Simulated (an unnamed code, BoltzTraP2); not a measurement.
# CdBr2 (invented, rutile type): band edges, effective masses and transport

Wanted: the gap, valleys, effective masses and constant-relaxation-time transport of CdBr2 (invented, rutile type).

Calculated with the unnamed code; DFT PBEsol, scalar-relativistic, plane waves, PAW.

## (1) Starting point

The structure is tetragonal, space group P4_2/mnm (No. 136). The conventional cell has a = 6.751 Å, b = 6.751 Å, c = 4.388 Å, α = 90.00°, β = 90.00°, γ = 90.00°. Nearest to Cd lie 6 Br at 2.88 to 2.91 Å. Nearest to Br lie 3 Cd at 2.88 to 2.91 Å. Farther neighbours and most contacts between anions are not listed.

## (2) A first look on a coarse mesh

A coarse mesh with broad smearing shows cheaply whether there is a gap and how far the cell is from rest. The later settings follow from it.

File input.yaml:

```yaml
crystal:
  lattice:
    - [6.7512, 0.0, 0.0]
    - [0.0, 6.7512, 0.0]
    - [0.0, 0.0, 4.38828]
  atoms:
    - { symbol: Cd, position: [0.0, 0.0, 0.0] }
    - { symbol: Cd, position: [0.5, 0.5, 0.5] }
    - { symbol: Br, position: [0.305, 0.305, 0.0] }
    - { symbol: Br, position: [0.695, 0.695, 0.0] }
    - { symbol: Br, position: [0.805, 0.195, 0.5] }
    - { symbol: Br, position: [0.195, 0.805, 0.5] }
kpoints:
  mp_grid: { grid: [4, 4, 4] }
hamiltonian:
  xc: pbesol
scf:
  occupations: { method: gaussian, width: 0.1 }
output:
  forces: true
  stress: true
  eigenvalues: true
```

On the command line:

```console
$ dft run input.yaml --threads 4 --pin off --max-ram 9216MiB --backend cpu --events-out ev --progress --plain --runs-dir out
```

Numbers of over 12 decimals in the logs are rounded to 6 here.

What it wrote:

```text
Engine: dft, x86_64-unknown-linux-gnu
Pseudopotentials: kind: paw
Pseudopotential: Cd, paw, valence charge 20, recommended cutoff 420 eV (normal), Cd.paw
Pseudopotential: Br, paw, valence charge 7, recommended cutoff 420 eV (normal), Br.paw
Functional definition: PBEsol
  exchange = pbesol_x
  correlation = pbesol_c
Crystal: 6 atoms, lattice volume = 200.012 Å³
Basis set: ecut = 420 eV, 3943 PW (Γ), exchange–correlation on 96×96×60 points (8 copies of the dense FFT grid, shifted against one another)
Bands: 41, of which v1, the nominal top of the filled ones, is band 34 counted from 1 (33 counted from 0)
Symmetry: 16 space group operations
Space group: P42/mnm (ITA 136), of the structure as read, at distance tolerance 5.8e-5 Å
k-points: 18 of 64
Non-local potential: Cd, projectors of the file, l = 0: 3, l = 1: 2, l = 2: 2, l = 3: 1
Non-local potential: Br, projectors of the file, l = 0: 2, l = 1: 2, l = 2: 2
PAW form: soft (Blöchl's): semilocal exchange-correlation on the pseudo side does not see the compensation charge
PAW frozen core: Cd, regenerated for the run's functional, and the local potential with it (the file was generated under x = pbe(κ = 0.804, μ = 0.219515), c = pbe(β = 0.066725))
PAW frozen core: Br, regenerated for the run's functional, and the local potential with it (the file was generated under x = pbe(κ = 0.804, μ = 0.219515), c = pbe(β = 0.066725))
PAW one-centre angular grid: Cd, 590 points (default); XC on 64 Gauss nodes
PAW one-centre angular grid: Br, 110 points (default); XC on 64 Gauss nodes
Initial density: superposition of atomic densities (neutral atoms: chi_scale 0, normalization atom), corrected by the library's trained network
Initial wavefunctions: pseudopotential atomic-orbital guess
Functional: x = pbesol(κ = 0.804, μ = 0.123457), c = pbesol(β = 0.046)
SCF iter   1: F=—  HF=-27318.389505 eV  |F-HF|=—  |Δ(HF+E_count)|=         —  Δρ=2.80e-3  dr2=1.52e-2  ethr=1.77e-3  ⟨swp⟩=7.5  Hψ=3187  notcnv=0  defer=6
preconditioner: auto → Resta (q_TF=auto, 2.279 Å⁻¹)  ε∞=3.9  [insulator: Δε(μ)=0.771 eV  Ē_g=11.198 eV  σ=0.100 eV  W_gap=1.00  n_scr=38 (ndim 8)  ℏωp=18.9 eV  f_vac=0.138  D(μ)=0.00/eV (n_scr^D=0)  ε∞_Penn≈3.9]
SCF iter   2: F=—  HF=-27318.388138 eV  |F-HF|=—  |Δ(HF+E_count)|=   1.37e-3  Δρ=1.42e-3  dr2=6.42e-3  ethr=2.23e-5  ⟨swp⟩=3.0  Hψ=1793  notcnv=0  defer=7
SCF iter   3: F=—  HF=-27318.386864 eV  |F-HF|=—  |Δ(HF+E_count)|=   1.27e-3  Δρ=6.25e-4  dr2=6.88e-4  ethr=9.43e-6  ⟨swp⟩=2.0  Hψ=1148  notcnv=0
automatic band count: iteration 3 solves 40 bands in place of 41: the levels show a gap, and the empty bands left out lie too high to hold charge; the band table lists the bands solved (type scf.n_extra_bands for more)
SCF iter   4: F=—  HF=-27318.386703 eV  |F-HF|=—  |Δ(HF+E_count)|=   1.61e-4  Δρ=1.81e-4  dr2=6.10e-5  ethr=1.01e-6  ⟨swp⟩=3.0  Hψ=1540  notcnv=0
SCF iter   5: F=—  HF=-27318.386768 eV  |F-HF|=—  |Δ(HF+E_count)|=   6.49e-5  Δρ=7.31e-5  dr2=2.24e-5  ethr=8.98e-8  ⟨swp⟩=2.0  Hψ=1167  notcnv=0
SCF iter   6: F=—  HF=-27318.386765 eV  |F-HF|=—  |Δ(HF+E_count)|=   3.42e-6  Δρ=1.45e-5  dr2=9.02e-7  ethr=3.30e-8  ⟨swp⟩=2.0  Hψ=913  notcnv=0
SCF iter   7: F=-27318.386765 eV  HF=-27318.386765 eV  |F-HF|=2.41e-8  |Δ(HF+E_count)|=   4.31e-7  Δρ=1.99e-6  dr2=1.50e-8  ethr=1.47e-10  ⟨swp⟩=6.9  Hψ=3278  notcnv=0
SCF 1 converged in 7 iterations: F = -27318.386765 eV  dr2 = 1.50e-8
  greatest PAW one-centre occupation: 1.000 electrons in one spin orbital (limit 2), on the Cd atom at site 1 (counted from 0), in its partial waves of l = 0
SCF converged after 7 iterations
Free energy (F): -27318.386765 eV
Harris-Foulkes:  -27318.386765 eV  (|F-HF|=2.41e-8)
Internal energy: -27318.386765 eV  (E = F + TS)
E sigma→0 (E₀):  -27318.386765 eV
Fermi energy:    3.148709 eV
--- Per-component energies (eV) ---
  E_band       = -1245.612376
  E_kinetic    = 1534.358317
  E_local      = -10130.367251  (includes V_loc(G=0)·N_el)
  E_nonlocal   = 357.867744
  E_hartree    = 4486.545053
  E_xc         = -1390.156601
  E_vxc        = -848.409711  (∫ρ·V_xc dr)
  E_paw        = -16842.969122  (= ΣΔE_a)
  E_vpaw       = -1132.156267  (= ΣTr[D̂ρ^β])
  E_aug_tail   = 0.000025  (compensation charges beyond the density's cutoff)
  E_ewald      = -5334.717930
  E_core_change = 1.053001  (= ΣΔE_core)
  E_smearing   = -0.000000  (= −TS)
  E_closure    = -0.000000  (closes the sum)
  Σ components = -27318.386765   (vs F -27318.386765, Δ=0.00e0)
--- Forces (eV/Å), atoms counted from 1 ---
  atom   1  Cd     0.00000000    -0.00000000     0.00000000
  atom   2  Cd    -0.00000000    -0.00000000    -0.00000000
  atom   3  Br     0.14168047     0.14168047     0.00000000
  atom   4  Br    -0.14168047    -0.14168047    -0.00000000
  atom   5  Br     0.14168047    -0.14168047     0.00000000
  atom   6  Br    -0.14168047     0.14168047    -0.00000000
  max |Σ_I F_I| component: 2.78e-17 eV/Å
--- Stress (GPa, compression-positive) ---
       -3.626085       0.000000       0.000000
        0.000000      -3.626085       0.000000
        0.000000       0.000000      -5.485964
  P = ⅓ Tr σ = -4.2460 GPa (-42.460 kbar)
--- Band table (eV; the first three rows and the last of 18) ---
  k-point 0: bands = [... 30 lower, 2.2242, 2.4312, 2.4312, 2.7383, 3.5591, 6.6982, 7.8187, 7.8187, ... 2 higher]
  k-point 1: bands = [... 30 lower, 1.4827, 2.3684, 2.3684, 2.4940, 4.9393, 6.9719, 8.6571, 9.1601, ... 2 higher]
  k-point 2: bands = [... 30 lower, 1.9214, 1.9214, 2.0552, 2.0552, 6.1312, 6.1312, 10.0173, 10.0173, ... 2 higher]
  k-point 17: bands = [... 30 lower, 2.2404, 2.2404, 2.2662, 2.2662, 5.4459, 5.4459, 9.2479, 9.2479, ... 2 higher]
```

Elapsed: 0.77 s, on 4 threads of AMD EPYC 9R45, shared host; peak memory 0.62 GiB.

Reading the cycles: dr2 is the Hartree energy of the density residual (eV), the measure of convergence; HF is the Harris–Foulkes estimate of the energy, which meets the free energy F at convergence.

A gap read on the k-mesh alone can miss the band edges.

Numbers from this step:

* free energy: -27318.3868 eV
* pressure: -4.246 GPa
* energy per atom: -4553.0645 eV
* volume per atom: 33.34 Å³
* VBM k: 0, 0, 0
* CBM k: 0, 0, 0
* gap on the ground-state mesh: 0.8207 eV
* direct gap on the ground-state mesh: 0.8207 eV

Force by atom:

| atom | x (eV/Å) | y (eV/Å) | z (eV/Å) | size |
| --- | --- | --- | --- | --- |
| Cd1 | 0.000 | 0.000 | 0.000 | 0.000 |
| Cd2 | 0.000 | 0.000 | 0.000 | 0.000 |
| Br3 | 0.142 | 0.142 | 0.000 | 0.200 |
| Br4 | -0.142 | -0.142 | 0.000 | 0.200 |
| Br5 | 0.142 | -0.142 | 0.000 | 0.200 |
| Br6 | -0.142 | 0.142 | 0.000 | 0.200 |

The cell starts stretched (-4.2 GPa), and the mesh shows a gap of 0.82 eV.

## (3) Relaxation, k-mesh 4×4×6

Band edges move by tens of meV for each per cent of volume, so cell and ions are relaxed before anything is read from the bands.

input.yaml, the sections that differ from step 2:

```yaml
kpoints:
  mp_grid: { grid: [4, 4, 6] }
scf:
  occupations: { method: gaussian, width: 0.02 }
output:
  forces: true
  stress: true
  eigenvalues: true
  write_density: true
  write_potential: true
  elf: true
  volumetric_format: npy
relax:
  adjacent_minimum: "off"
  f_tol: 0.005
  max_steps: 80
  cell: { stress_tol: 0.05 }
# crystal, hamiltonian: as in step 2
```

What it wrote:

```text
[...]
Crystal: 6 atoms, lattice volume = 200.012 Å³
Basis set: ecut = 420 eV, 3943 PW (Γ), exchange–correlation on 96×96×60 points (8 copies of the dense FFT grid, shifted against one another)
Bands: 41, of which v1, the nominal top of the filled ones, is band 34 counted from 1 (33 counted from 0)
Symmetry: 16 space group operations
[...]
k-points: 24 of 96
[...]
SCF iter   1: F=—  HF=-27318.394216 eV  |F-HF|=—  |Δ(HF+E_count)|=         —  Δρ=2.84e-3  dr2=1.59e-2  ethr=1.77e-3  ⟨swp⟩=8.5  Hψ=4395  notcnv=0  defer=1
[...]
SCF iter   7: F=-27318.391389 eV  HF=-27318.391389 eV  |F-HF|=2.32e-8  |Δ(HF+E_count)|=   4.74e-7  Δρ=2.02e-6  dr2=1.57e-8  ethr=1.47e-10  ⟨swp⟩=15.6  Hψ=8150  notcnv=0
SCF 1 converged in 7 iterations: F = -27318.391389 eV  dr2 = 1.57e-8
[...]
relax step   1: F+E_penalty+E_count = -27318.39138884 eV  Δ(F+E_penalty+E_count) = +0.000e0 eV  max|allowed force component| = 1.419e-1 eV/Å  Δτ_max = 0.0000 Å  P = -4.253 GPa  Ω = 200.012 Å³  (7 SCF iters, dr2 threshold 1.00e-7 eV, accepted)
Crystal: 6 atoms, lattice volume = 177.794 Å³
Basis set: ecut = 420 eV, 3417 PW (Γ), exchange–correlation on 96×96×60 points (8 copies of the dense FFT grid, shifted against one another)
[...]
iter 1 solved again at ethr=8.62e-5 eV; its pass at ethr=3.10e-3 eV (dr2=5.86e-2 eV) is discarded
[...]
SCF iter   6: F=-27318.793252 eV  HF=-27318.793251 eV  |F-HF|=6.14e-7  |Δ(HF+E_count)|=   9.32e-6  Δρ=9.91e-6  dr2=2.47e-7  ethr=8.82e-10  ⟨swp⟩=12.9  Hψ=8539  notcnv=0
SCF 2 converged in 6 iterations: F = -27318.793252 eV  dr2 = 2.47e-7
relax step   2: F+E_penalty+E_count = -27318.79325186 eV  Δ(F+E_penalty+E_count) = -4.019e-1 eV  max|allowed force component| = 5.344e-3 eV/Å  Δτ_max = 0.0064 Å  P = -0.715 GPa  Ω = 177.794 Å³  energy of the carried Pulay correction = +2.869e-3 eV  (6 SCF iters, dr2 threshold 6.00e-7 eV, accepted)
Crystal: 6 atoms, lattice volume = 173.182 Å³
Basis set: ecut = 420 eV, 3369 PW (Γ), exchange–correlation on 96×96×60 points (8 copies of the dense FFT grid, shifted against one another)
[...]
SCF iter   5: F=-27318.807658 eV  HF=-27318.807657 eV  |F-HF|=4.58e-7  |Δ(HF+E_count)|=   4.98e-6  Δρ=1.27e-5  dr2=3.26e-7  ethr=8.82e-10  ⟨swp⟩=10.4  Hψ=8521  notcnv=0
SCF 3 converged in 5 iterations: F = -27318.807658 eV  dr2 = 3.26e-7
relax step   3: F+E_penalty+E_count = -27318.80765755 eV  Δ(F+E_penalty+E_count) = -1.441e-2 eV  max|allowed force component| = 4.946e-2 eV/Å  Δτ_max = 0.0300 Å  P = +0.343 GPa  Ω = 173.182 Å³  energy of the carried Pulay correction = +3.507e-3 eV  (5 SCF iters, dr2 threshold 6.00e-7 eV, accepted)
[...]
relax step   4: F+E_penalty+E_count = -27318.81158061 eV  Δ(F+E_penalty+E_count) = -3.923e-3 eV  max|allowed force component| = 1.727e-2 eV/Å  Δτ_max = 0.0143 Å  P = +0.087 GPa  Ω = 174.618 Å³  energy of the carried Pulay correction = +3.307e-3 eV  (5 SCF iters, dr2 threshold 3.59e-7 eV, accepted)
[...]
relax step   5: F+E_penalty+E_count = -27318.81325684 eV  Δ(F+E_penalty+E_count) = -1.676e-3 eV  max|allowed force component| = 5.970e-3 eV/Å  Δτ_max = 0.0057 Å  P = +0.036 GPa  Ω = 175.328 Å³  energy of the carried Pulay correction = +3.208e-3 eV  (5 SCF iters, dr2 threshold 7.48e-8 eV, accepted)
[...]
relax step   6: F+E_penalty+E_count = -27318.81354696 eV  Δ(F+E_penalty+E_count) = -2.901e-4 eV  max|allowed force component| = 2.396e-4 eV/Å  Δτ_max = 0.0035 Å  P = +0.004 GPa  Ω = 175.803 Å³  energy of the carried Pulay correction = +3.142e-3 eV  (5 SCF iters, dr2 threshold 1.30e-8 eV, accepted)
Basis set: ecut = 420 eV, 3421 PW (Γ), exchange–correlation on 90×90×60 points (8 copies of the dense FFT grid, shifted against one another)
[...]
SCF iter   6: F=-27318.810140 eV  HF=-27318.810140 eV  |F-HF|=0.00e0  |Δ(HF+E_count)|=  3.64e-11  Δρ=6.33e-8  dr2=9.08e-12  ethr=1.00e-12  ⟨swp⟩=6.8  Hψ=4777  notcnv=0
SCF 7 converged in 6 iterations: F = -27318.810140 eV  dr2 = 9.08e-12
relax step   7: F+E_penalty+E_count = -27318.81013981 eV  Δ(F+E_penalty+E_count) = +3.407e-3 eV  max|allowed force component| = 3.587e-4 eV/Å  Δτ_max = 0.0000 Å  P = +0.004 GPa  Ω = 175.803 Å³  stress off target by 1.04e-2 GPa  SCF on the basis re-selected at this cell (its energy is not comparable with the rows above)  (6 SCF iters)
basis re-selected at this cell: Δ(F+E_penalty+E_count) = +3.407e-3 eV, ΔP = +0.001 GPa vs the last step (what re-selecting the basis moved, of the pressure what is left beyond the Pulay correction that the steps carried, after the strain that the cell walked since its last selection, with what the two solves' SCF thresholds leave and, on support functions, any second-order correction that the steps lacked; it is no measure of the basis error at this ecutwfc). The dense FFT grid was sized anew with the basis: this SCF ran on 45×45×30 points, the steps before it on 48×48×30, so part of this shift can come from that change (see relax.cell in the input reference). [rest of the remark cut]
SCF converged after 6 iterations
Free energy (F): -27318.810140 eV
[...]
Internal energy: -27318.810140 eV  (E = F + TS)
E sigma→0 (E₀):  -27318.810140 eV
Fermi energy:    4.855589 eV
[...]
--- Forces (eV/Å), atoms counted from 1 ---
  atom   1  Cd     0.00000000     0.00000000    -0.00000000
  atom   2  Cd    -0.00000000     0.00000000     0.00000000
  atom   3  Br    -0.00035867    -0.00035867     0.00000000
  atom   4  Br     0.00035867     0.00035867    -0.00000000
  atom   5  Br    -0.00035867     0.00035867    -0.00000000
  atom   6  Br     0.00035867    -0.00035867     0.00000000
  max |Σ_I F_I| component: 1.73e-18 eV/Å
--- Stress (GPa, compression-positive) ---
        0.010404       0.000000      -0.000000
        0.000000       0.010404       0.000000
       -0.000000       0.000000      -0.007819
  P = ⅓ Tr σ = 0.0043 GPa (0.043 kbar)
--- Band table (eV; the first three rows and the last of 24) ---
  k-point 0: bands = [... 30 lower, 3.7125, 3.7829, 3.7829, 4.1095, 5.6017, 8.8370, 9.4321, 9.4321, ... 3 higher]
  k-point 1: bands = [... 30 lower, 3.0757, 3.7885, 3.7885, 3.9699, 6.4548, 9.2480, 10.1652, 10.3067, ... 3 higher]
  k-point 2: bands = [... 30 lower, 2.5983, 3.5862, 3.5887, 3.5887, 7.2963, 8.9419, 10.6143, 11.5277, ... 3 higher]
  k-point 23: bands = [... 30 lower, 3.4489, 3.4489, 3.4967, 3.4967, 7.1758, 7.1758, 10.6436, 10.6436, ... 3 higher]
--- Relaxed structure (6 steps of the walk, 6 accepted, 1 SCFs on fresh bases) ---
  F+E_penalty+E_count = -27318.81013981 eV   max|allowed force component| = 3.587e-4 eV/Å   (the final SCF, on the basis selected at the relaxed cell)
  cell:  # Å, volume = 175.8029 Å³
    - [6.589751, 0, 0]
    - [0, 6.589751, 0]
    - [0, 0, 4.048443]
  atoms:
    - { symbol: Cd, position: [2.355378579085308e-19, 0, 0] }
    - { symbol: Cd, position: [0.5, 0.5, 0.500000] }
    - { symbol: Br, position: [0.304978, 0.304978, 0] }
    - { symbol: Br, position: [0.695022, 0.695022, 0] }
    - { symbol: Br, position: [0.804978, 0.195022, 0.500000] }
    - { symbol: Br, position: [0.195022, 0.804978, 0.500000] }
```

It took 6.6 s on 4 threads; peak memory 0.67 GiB; 24 s of CPU time.

The steps of the relaxation:

| step | energy less that of the first step (eV) | largest force component (eV/Å) | pressure (GPa) | volume (Å³) |
| --- | --- | --- | --- | --- |
| 1 | 0.0000 | 0.1419 | -4.25 | 200.01 |
| 2 | -0.4019 | 0.0053 | -0.72 | 177.79 |
| 3 | -0.4163 | 0.0495 | 0.34 | 173.18 |
| 4 | -0.4202 | 0.0173 | 0.09 | 174.62 |
| 5 | -0.4219 | 0.0060 | 0.04 | 175.33 |
| 6 | -0.4222 | 0.0002 | 0.00 | 175.80 |
| 7* | -0.4188 | 0.0004 | 0.00 | 175.80 |

Relaxation steps marked * repeat the geometry before them on a plane-wave basis chosen anew for their cell, so energy and pressure can jump there.

Forces are held to the 16 operations that the run works with; a distortion that breaks them can't arise in this run.

| conventional cell, symmetrised | before | after | change |
| --- | --- | --- | --- |
| a (Å) | 6.751 | 6.590 | -2.4 % |
| b (Å) | 6.751 | 6.590 | -2.4 % |
| c (Å) | 4.388 | 4.048 | -7.7 % |
| volume (Å³/atom) | 33.34 | 29.30 | -12.1 % |

The relaxed structure:

```xyz
6
Lattice="6.5898 0.0000 0.0000 0.0000 6.5898 0.0000 0.0000 0.0000 4.0484" Properties=species:S:1:pos:R:3 pbc="T T T"
Cd    0.0000    0.0000    0.0000
Cd    3.2949    3.2949    2.0242
Br    2.0097    2.0097    0.0000
Br    4.5800    4.5800    0.0000
Br    5.3046    1.2851    2.0242
Br    1.2851    5.3046    2.0242
```

This step gave:

* free energy: -27318.8101 eV
* pressure: 0.004329 GPa
* energy per atom: -4553.1350 eV
* volume per atom: 29.30 Å³
* gap on the ground-state mesh: 1.492 eV
* direct gap on the ground-state mesh: 1.492 eV

Electrostatic potential energy in the ab plane at fractional z = 0.000, with atoms of Cd and Br within 0.2 Å of it. With pseudopotentials it is smooth inside the atoms' cores, unlike the true potential.

Values in eV, 10 rows by 16 columns, each cell a mean:
```
-23 -17  -4   6   9  10  11  11  11  11  10   9   7   2 -12 -21
 -3   1   6   9  10  10  11  11  10   5  -6 -12  -4   4   3  -1
  9   9  10  10  10  10  10  10   6 -19 -58 -64 -52  -8   7   9
 11  11  11  11  10  10  10   9   6 -15 -51 -60 -43  -4   8  10
 11  11  11  10   9   9   9   9   8   6   1  -2   3   8  10  11
 11  11   9   1 -14 -17  -4   6   8   9   9  10  10  11  11  11
 10   9   3 -33 -64 -65 -45  -3   8  10  10  10  10  10  10  10
  7   7   4 -20 -51 -53 -29   2   9  10  10  10  10   9   8   8
-10  -5   3   5   2   2   6   9  11  11  11  10   9   6   0  -8
-27 -20  -7   5   9  10  11  11  11  11  11  10   8   1 -15 -24
```
Columns run along a (6.6 Å; values clipped at the 3rd and 97th percentile), rows up along b (6.6 Å). Atoms in or near the plane, at fractional coordinates: Cd at (0.00, 0.00), Br at (0.30, 0.30), Br at (0.70, 0.70).

ELF in the ab plane at fractional z = 0.000, with atoms of Cd and Br within 0.2 Å of it. It is the smooth field of the valence electrons, not physical close to the nuclei.

Ten even steps from '0' (0.01) to '9' (0.88), each cell a mean:
```
863100000012211247
542100000367753134
211000001699997312
100000003899789731
000000004896128951
000000003894017972
000000002687469972
000012100368999961
002566531136888630
026899873102343100
048998887300000000
059960188510000000
048940089620000000
026984699610000000
113799998500000011
431368986200000123
653124542000000146
964100000000001258
```
Columns run along a (6.6 Å), rows up along b (6.6 Å). Atoms in or near the plane, at fractional coordinates: Cd at (0.00, 0.00), Br at (0.30, 0.30), Br at (0.70, 0.70).

Valence density in the ab plane at fractional z = 0.000, with atoms of Cd and Br within 0.2 Å of it. It is the smooth field of the valence electrons, not physical close to the nuclei.

Ten steps, logarithmic in the rise over the least value, from '_' (0 e/Å³) to '@' (23 e/Å³), each cell a mean:
```
@@##==..______________________::**%%
**++::__________________........--**
::::..______________..::::::::....::
__________________..::--------::..__
__________________..----::----::..__
__________________..----..::--::..__
__________________..::--------::____
__________________....::----::..____
__________....______..........______
______..::::::....__________________
____..::--------..__________________
____..----::----::..________________
____..----..::--::..________________
____..----------::__________________
......::------::..________________..
==--::..........______________..::==
%%**--..______________________::++##
@@%%==..______________________::**@@
```
Columns run along a (6.6 Å), rows up along b (6.6 Å). Atoms in or near the plane, at fractional coordinates: Cd at (0.00, 0.00), Br at (0.30, 0.30), Br at (0.70, 0.70).

(Part 1 of 4 ends here.)

[Launcher and loader lines and one remark on files are left out of these logs.]

[Logs are printed without paths, hosts, clocks, repeated set-up lines and the standing remarks that a program may print on its own settings, such as how far it seeks lower states.]

[Hosts, paths, dates, database ids (printed as entryN), source tags and the programs' standing remarks are cut or masked in the printed files.]
